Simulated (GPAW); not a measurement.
# Does FePt7 (fcc Pt14Fe2) carry moments in GPAW?

Aim: find out whether FePt7 (fcc Pt14Fe2) carries moments when they start parallel, and what they gain.

Calculated with GPAW 26.7.0; PBE; plane waves with GPAW's PAW setups, scalar-relativistic.

## (1) The starting structure

It takes space group P4/mmm (No. 123, tetragonal). Conventional cell: a = 5.490 Å, b = 5.490 Å, c = 3.882 Å, α = 90.00°, β = 90.00°, γ = 90.00°. Nearest to Fe lie 12 Pt at 2.75 Å. Nearest to Pt lie 10 Pt at 2.75 Å and 2 Fe at 2.75 Å. Nearest to Pt lie 2 Fe at 2.75 Å and 10 Pt at 2.75 Å. Nearest to Pt lie 12 Pt at 2.75 Å. ordered model alloy on an ideal lattice, lattice constant by linear interpolation, atoms not relaxed. Farther neighbours are not listed.

The cell is a made-up one and need not be a known phase.

## (2) Order 1, typed as ferro ++++++++++++++++

Parallel moments need no larger cell; this start tests for a ferromagnetic state only.

Input file order1.py:

```python
import json
import numpy as np
from ase import Atoms
from ase.parallel import paropen, parprint
from gpaw import GPAW

atoms = Atoms(['Fe', 'Pt', 'Pt', 'Pt', 'Pt', 'Pt', 'Pt', 'Pt', 'Pt', 'Pt', 'Pt', 'Pt', 'Fe', 'Pt', 'Pt', 'Pt'],
    cell=[[7.7645, 0.0, 0.0],
         [0.0, 7.7645, 0.0],
         [0.0, 0.0, 3.88225]],
    scaled_positions=[[0.0, 0.0, 0.0],
         [0.0, 0.25, 0.5],
         [0.25, 0.0, 0.5],
         [0.25, 0.25, 0.0],
         [0.0, 0.5, 0.0],
         [0.0, 0.75, 0.5],
         [0.25, 0.5, 0.5],
         [0.25, 0.75, 0.0],
         [0.5, 0.0, 0.0],
         [0.5, 0.25, 0.5],
         [0.75, 0.0, 0.5],
         [0.75, 0.25, 0.0],
         [0.5, 0.5, 0.0],
         [0.5, 0.75, 0.5],
         [0.75, 0.5, 0.5],
         [0.75, 0.75, 0.0]],
    pbc=True,
    magmoms=[2.4, 0.3, 0.3, 0.3, 0.3, 0.3, 0.3, 0.3, 0.3, 0.3, 0.3, 0.3, 2.4, 0.3, 0.3, 0.3])
atoms.calc = GPAW(mode={'name': 'pw', 'ecut': 450},
    xc='PBE',
    kpts={'size': (5, 5, 10), 'gamma': True},
    occupations={'name': 'fermi-dirac', 'width': 0.05},
    convergence={'density': 1e-05, 'energy': 1e-05},
    maxiter=200,
    mixer={'name': 'pulay', 'beta': 0.04, 'nmaxold': 8, 'weight': 100},
    symmetry={'tolerance': 1e-4},
    txt='order1.txt')
e = atoms.get_potential_energy(force_consistent=True)
res = {'free_energy': e, 'energy_sigma0': atoms.get_potential_energy(), 'fermi_energy': atoms.calc.get_fermi_level()}
res['moments'] = atoms.get_magnetic_moments().tolist()
res['total'] = atoms.get_magnetic_moment()
parprint('site moments (muB):', np.round(res['moments'], 3))
parprint(f"total moment: {res['total']:.3f} muB")
parprint(f'free energy: {e:.6f} eV')
atoms.calc.write('order1.gpw')
with paropen('results.json', 'w') as f:
    json.dump(res, f)
```

Launch:

```console
OMP_NUM_THREADS=1 mpirun -n 4 gpaw python order1.py > order1.log
```

Numbers of over 12 decimals in the logs are rounded to 6 here.

What it wrote:

```text
site moments (muB): [3.17  0.211 0.211 0.213 0.072 0.211 0.211 0.213 0.072 0.211 0.211 0.213
 3.17  0.211 0.211 0.213]
total moment: 9.045 muB
free energy: -109.255828 eV

--- order1.txt ---
Input parameters:
  mode=PW(ecut=450),
  convergence={'density': 1e-05, 'energy': 1e-05},
  kpts=MonkhorstPack(size=(5, 5, 10), gamma=True),
  maxiter=200,
  mixer=Pulay(name='pulay', nmaxold=8, beta=0.04, weight=100, sigma=0.015, g_ss=None),
  occupations=Occupations(name='fermi-dirac', width=0.05),
  symmetry=Symmetry(tolerance=0.0001),
  xc=XC(name='PBE')

Diagonalizing LCAO Hamiltonian
Converting LCAO to pw mode
      .------------------.
     /|                  |
    / |                  |
   /  |                  |
  /  Pt       Pt         |
 *    .-Pt--------Pt-----.
 |Pt /   Pt Pt     Pt   /
 |  /                  /
 | /t Pt     FePt     /
 |/    Pt        Pt  /
 Fe--------Pt-------*

Atoms  # Å, Bohr magnetons
|    | symbol |        x |        y |        z |    initial magnetic moments |
|----|--------|----------|----------|----------|-----------------------------|
|  0 |     Fe | 0.000000 | 0.000000 | 0.000000 | ( 0.0000,  0.0000,  2.4000) |
|  1 |     Pt | 0.000000 | 1.941125 | 1.941125 | ( 0.0000,  0.0000,  0.3000) |
|  2 |     Pt | 1.941125 | 0.000000 | 1.941125 | ( 0.0000,  0.0000,  0.3000) |
|  3 |     Pt | 1.941125 | 1.941125 | 0.000000 | ( 0.0000,  0.0000,  0.3000) |
|  4 |     Pt | 0.000000 | 3.882250 | 0.000000 | ( 0.0000,  0.0000,  0.3000) |
|  5 |     Pt | 0.000000 | 5.823375 | 1.941125 | ( 0.0000,  0.0000,  0.3000) |
|  6 |     Pt | 1.941125 | 3.882250 | 1.941125 | ( 0.0000,  0.0000,  0.3000) |
|  7 |     Pt | 1.941125 | 5.823375 | 0.000000 | ( 0.0000,  0.0000,  0.3000) |
|  8 |     Pt | 3.882250 | 0.000000 | 0.000000 | ( 0.0000,  0.0000,  0.3000) |
|  9 |     Pt | 3.882250 | 1.941125 | 1.941125 | ( 0.0000,  0.0000,  0.3000) |
| 10 |     Pt | 5.823375 | 0.000000 | 1.941125 | ( 0.0000,  0.0000,  0.3000) |
| 11 |     Pt | 5.823375 | 1.941125 | 0.000000 | ( 0.0000,  0.0000,  0.3000) |
| 12 |     Fe | 3.882250 | 3.882250 | 0.000000 | ( 0.0000,  0.0000,  2.4000) |
| 13 |     Pt | 3.882250 | 5.823375 | 1.941125 | ( 0.0000,  0.0000,  0.3000) |
| 14 |     Pt | 5.823375 | 3.882250 | 1.941125 | ( 0.0000,  0.0000,  0.3000) |
| 15 |     Pt | 5.823375 | 5.823375 | 0.000000 | ( 0.0000,  0.0000,  0.3000) |

Unit cell  # Å
| periodic |        x |        y |        z |  lengths |    angles |
|----------|----------|----------|----------|----------|-----------|
|      yes | 7.764500 | 0.000000 | 0.000000 | 7.764500 | 90.000000 |
|      yes | 0.000000 | 7.764500 | 0.000000 | 7.764500 | 90.000000 |
|      yes | 0.000000 | 0.000000 | 3.882250 | 3.882250 | 90.000000 |

Number of symmetries: 16

BZ-sampling:
  Number of BZ points: 250
  Number of IBZ points: 36

  Monkhorst-Pack size: [5, 5, 10]
  Monkhorst-Pack shift: [0.0, 0.0, 0.05]

K-points  # in reciprocal-cell coordinates
|     |                                coordinates |     weight |
|-----|--------------------------------------------|------------|
|   0 | (  0.00000000,   0.00000000,   0.00000000) | 0.00400000 |
|   1 | (  0.00000000,   0.00000000,   0.10000000) | 0.00800000 |
|   2 | (  0.00000000,   0.00000000,   0.20000000) | 0.00800000 |
|   3 | (  0.00000000,   0.00000000,   0.30000000) | 0.00800000 |
|   4 | (  0.00000000,   0.00000000,   0.40000000) | 0.00800000 |
|   5 | (  0.00000000,   0.00000000,   0.50000000) | 0.00400000 |
|   6 | (  0.20000000,   0.00000000,   0.00000000) | 0.01600000 |
|   7 | (  0.20000000,   0.00000000,   0.10000000) | 0.03200000 |
|   8 | (  0.20000000,   0.00000000,   0.20000000) | 0.03200000 |
|   9 | (  0.20000000,   0.00000000,   0.30000000) | 0.03200000 |
| ... |                                            |            |
|  35 | (  0.40000000,   0.40000000,   0.50000000) | 0.01600000 |

Plane wave coefficients: 5099
Cutoff: 450.000000 eV

Spin-components: 2 (collinear spins)
Bands:           154
Projectors:      96
Spin-degeneracy: 1
Datatype:        complex128

Parallelization:
  kpt:    4
  domain: 1
  band:   1

Density:
  Valence electrons: 240.0
  Components: 2
  Grid points: [40 40 20]
  Charge: 0.0  # |e|

Potential:
  Grid points: [40 40 20]

species:
  Fe:
    name:    Iron
    Z:       26.0
    valence: 8
    core:    18
    charge:  0.0  # [|e|]
    compensation charges:
      type: gauss
      rc: 0.33  # [Å]
      lmax: 2
    cutoffs:
      filter: 2.06  # [Å]
      core: 2.67  # [Å]
    projectors
    | kind |    occ | energy [eV] | rcut [Å] |
    |------|--------|-------------|----------|
    |   4s |  2.000 |      -5.291 |    1.164 |
    |   4p |  0.000 |      -1.326 |    1.058 |
    |   3d |  6.000 |      -7.505 |    1.058 |
    |    s |        |      21.920 |    1.164 |
    |    p |        |      25.885 |    1.058 |
    |    d |        |      19.706 |    1.058 |

    Using partial waves for Fe as LCAO basis

  Pt:
    name:    Platinum
    Z:       78.0
    valence: 16
    core:    62
    charge:  0.0  # [|e|]
    compensation charges:
      type: gauss
      rc: 0.41  # [Å]
      lmax: 2
    cutoffs:
      filter: 2.26  # [Å]
      core: 2.26  # [Å]
    projectors
    | kind |    occ | energy [eV] | rcut [Å] |
    |------|--------|-------------|----------|
    |   6s |  1.000 |      -5.628 |    1.307 |
    |   5p |  6.000 |     -56.051 |    1.371 |
    |   6p |  0.000 |      -0.845 |    1.371 |
    |   5d |  9.000 |      -6.153 |    1.307 |
    |    s |        |      21.583 |    1.307 |
    |    d |        |      21.058 |    1.307 |

    Using partial waves for Pt as LCAO basis

Reference energy: -7074493.987944  # eV

eigensolver:
  PPCG
  Converge bands: occupied
  niter=2

density mixing:
  Pulay-Mixer
  Linear mixing parameters: 0.04
  Old densities: 8
  Fourier metric: weight=100, sigma=0.015

occupation numbers:
  Fermi-Dirac:
    width: 0.0500  # eV

poisson solver:
  ecut: 3600.000000  # eV

xc functional:
  name: PBE with 2 nearest neighbor stencil

convergence criteria:
- Maximum integral of absolute [dens]ity change: 1e-05 electrons / valence electron
- Maximum [total energy] change in last 3 cyles: 1e-05 eV / valence electron
- Maximum integral of absolute [eigenst]ate change: 4e-08 eV^2 / valence electron
maximum number of iterations: 200

SCF iterations
|iter     |      energy | eigst |  dens |  magmom |
|---------|-------------|-------|-------|---------|
|iter:   1|       0s | -135.995721 | +0.37 |       |  +8.9928|
|iter:   2|      13s | -118.663739 | -1.18 | -0.81 |  +8.7140|
|iter:   3|      26s | -115.616577 | -1.91 | -0.99 |  +8.5728|
|iter:   4|      39s | -115.867509 | -1.67 | -1.08 |  +8.5647|
|iter:   5|      52s | -116.777063 | -0.95 | -1.01 |  +7.7571|
|iter:   6|      65s | -113.781224 | -2.81 | -1.12 |  +7.6953|
|iter:   7|      77s | -108.931183 | -1.99 | -1.21 |  +7.5253|
|iter:   8|      90s | -108.997861 | -4.04 | -1.59 |  +7.5360|
|iter:   9|     103s | -108.869535 | -4.35 | -1.57 |  +7.4632|
|iter:  10|     116s | -109.093987 | -2.26 | -1.60 |  +8.5259|
[... 18 iterations left out ...]
|iter:  29|     342s | -109.173556c| -8.11c| -4.39 |  +9.0356|
|iter:  30|     352s | -109.173564c| -7.59c| -4.40 |  +9.0401|
|iter:  31|     358s | -109.173566c| -7.99c| -4.59 |  +9.0398|
|iter:  32|     364s | -109.173568c| -8.31c| -4.62 |  +9.0396|
|iter:  33|     371s | -109.173571c| -8.21c| -4.64 |  +9.0412|
|iter:  34|     377s | -109.173571c| -8.55c| -4.71 |  +9.0409|
|iter:  35|     383s | -109.173571c| -9.14c| -4.75 |  +9.0409|
|iter:  36|     389s | -109.173578c| -8.03c| -4.76 |  +9.0433|
|iter:  37|     396s | -109.173581c| -8.19c| -4.93 |  +9.0450|
|iter:  38|     402s | -109.173581c| -8.73c| -5.15c|  +9.0455|

Converged in 38 steps
Energy contributions relative to reference atoms: (reference = -7074493.987944)

Energy contributions:
  Kinetic:         -10.658990
  Coulomb:          -5.535717
  Zero:             -7.284549
  External:          0.000000
  Xc:              -85.612078
  Entropy:          -0.164494
  Spinorbit:         0.000000
  ----------------------------
  Free energy:    -109.255828
  Extrapolated:   -109.173581

dipole moment: (-98.547897, -98.547897, -98.561646)  # |e|*Ang

Total magnetic moment: (0.000000, 0.000000, 9.045496)

Local magnetic moments
|        x |        y |        z |
|----------|----------|----------|
| 0.000000 | 0.000000 | 3.169825 |  # Fe   0
| 0.000000 | 0.000000 | 0.210602 |  # Pt   1
| 0.000000 | 0.000000 | 0.210602 |  # Pt   2
| 0.000000 | 0.000000 | 0.213270 |  # Pt   3
| 0.000000 | 0.000000 | 0.072054 |  # Pt   4
| 0.000000 | 0.000000 | 0.210602 |  # Pt   5
| 0.000000 | 0.000000 | 0.210602 |  # Pt   6
| 0.000000 | 0.000000 | 0.213270 |  # Pt   7
| 0.000000 | 0.000000 | 0.072054 |  # Pt   8
| 0.000000 | 0.000000 | 0.210602 |  # Pt   9
| 0.000000 | 0.000000 | 0.210602 |  # Pt  10
| 0.000000 | 0.000000 | 0.213270 |  # Pt  11
| 0.000000 | 0.000000 | 3.169825 |  # Fe  12
| 0.000000 | 0.000000 | 0.210602 |  # Pt  13
| 0.000000 | 0.000000 | 0.210602 |  # Pt  14
| 0.000000 | 0.000000 | 0.213270 |  # Pt  15

Fermi level: 12.091
Eigenvalues  # (at kpt = [0.000, 0.000, 0.000])
| band index |      eig [eV] | occ [0-1] |      eig [eV] | occ [0-1] |
|------------|---------------|-----------|---------------|-----------|
|          0 |       -41.061 |     1.000 |       -40.918 |     1.000 |
|        ... |               |           |               |           |
|        109 |        10.361 |     1.000 |        11.308 |     1.000 |
|        110 |        10.654 |     1.000 |        11.308 |     1.000 |
|        111 |        11.087 |     1.000 |        11.969 |     0.920 |
|        112 |        11.158 |     1.000 |        12.235 |     0.054 |
|        113 |        11.158 |     1.000 |        12.344 |     0.006 |
|        114 |        11.397 |     1.000 |        12.653 |     0.000 |
|        115 |        11.517 |     1.000 |        12.725 |     0.000 |
|        116 |        11.713 |     0.999 |        12.731 |     0.000 |
|        117 |        11.972 |     0.916 |        12.731 |     0.000 |
|        118 |        11.972 |     0.916 |        12.745 |     0.000 |
|        119 |        12.033 |     0.764 |        12.746 |     0.000 |
|        120 |        12.033 |     0.764 |        12.757 |     0.000 |
|        121 |        12.082 |     0.546 |        12.874 |     0.000 |
|        122 |        12.552 |     0.000 |        13.129 |     0.000 |
|        123 |        12.558 |     0.000 |        13.229 |     0.000 |
|        124 |        12.558 |     0.000 |        13.229 |     0.000 |
|        ... |               |           |               |           |
|        153 |        23.208 |     0.000 |        23.514 |     0.000 |

No gap
No difference between direct/indirect transitions
```

The job ended after 7.3 min (4 MPI ranks of AMD EPYC 9B45 (Zen 5), shared host; peak memory 2.1 GiB).

Spin moment in the augmentation sphere by atom:

```csv
atom,spin moment in the augmentation sphere (μB)
Fe1,3.17
Pt2,0.21
Pt3,0.21
Pt4,0.21
Pt5,0.07
Pt6,0.21
Pt7,0.21
Pt8,0.21
Pt9,0.07
Pt10,0.21
Pt11,0.21
Pt12,0.21
Fe13,3.17
Pt14,0.21
Pt15,0.21
Pt16,0.21
```

Read from the output:

| Property | Result |
| --- | --- |
| magnetization | 9.045 μB |
| final state | ferromagnetic |

The moments seeded on 2 Pt atoms fell under 0.15 μB.

After 38 cycles the largest moment stands at 3.17 μB.

[end of part 1 of 2]

[Logs and program files are shortened in this print: banners, set-up blocks, solver, clock and traceback lines can be left out without a mark of their own.]

[Logs are printed without paths, hosts, clocks, repeated set-up lines and the standing remarks that a program may print on its own settings, such as how far it seeks lower states.]

[Hosts, paths, dates, database ids (printed as entryN), source tags and the programs' standing remarks are cut or masked in the printed files.]

[Where a cell is said to come from a database of computed structures, the database is the Materials Project.]
